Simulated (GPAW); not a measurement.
```xyz
5
Lattice="2.751 0.000 0.000 0.000 2.751 0.000 0.000 0.000 22.278" Properties=species:S:1:pos:R:3 subject="Screening of a field by Li/Pd(100)" method="GPAW, PAW setups; slab in vacuum (and 2 further levels or steps)" program="GPAW 26.7.0" settings_of_one_run="mode pw, cutoff 400 eV, PBE, k mesh (11, 11), fermi-dirac smearing, smearing width 0.1 eV, nbands 300, dipole on, probe 4.8 Å" cost="10 runs, 3.5 h in all on 1 thread of Arm Neoverse V1, shared host (the runs of this entry)" notes="The in-plane lattice was kept as typed, which isn’t the functional’s own and leaves some strain; spin-orbit coupling and temperature are left out." work_function_upper_and_lower_face="3.342 and 5.089 eV" dipole_along_the_normal="0.0730 e Å" induced_dipole_per_field="0.498 e Å per V/Å" out_of_plane_polarisability_per_area_alpha_eps_0_a="11.9 Å"
Pd    1.375    1.375    7.000
Pd    0.000    0.000    8.945
Pd    1.375    1.375   10.969
Pd    0.000    0.000   12.997
Li    1.375    0.000   15.030
```

[Logs are printed without paths, hosts, clocks, repeated set-up lines and the standing remarks that a program may print on its own settings, such as how far it seeks lower states.]

[Hosts, paths, dates, database ids (printed as entryN), source tags and the programs' standing remarks are cut or masked in the printed files.]
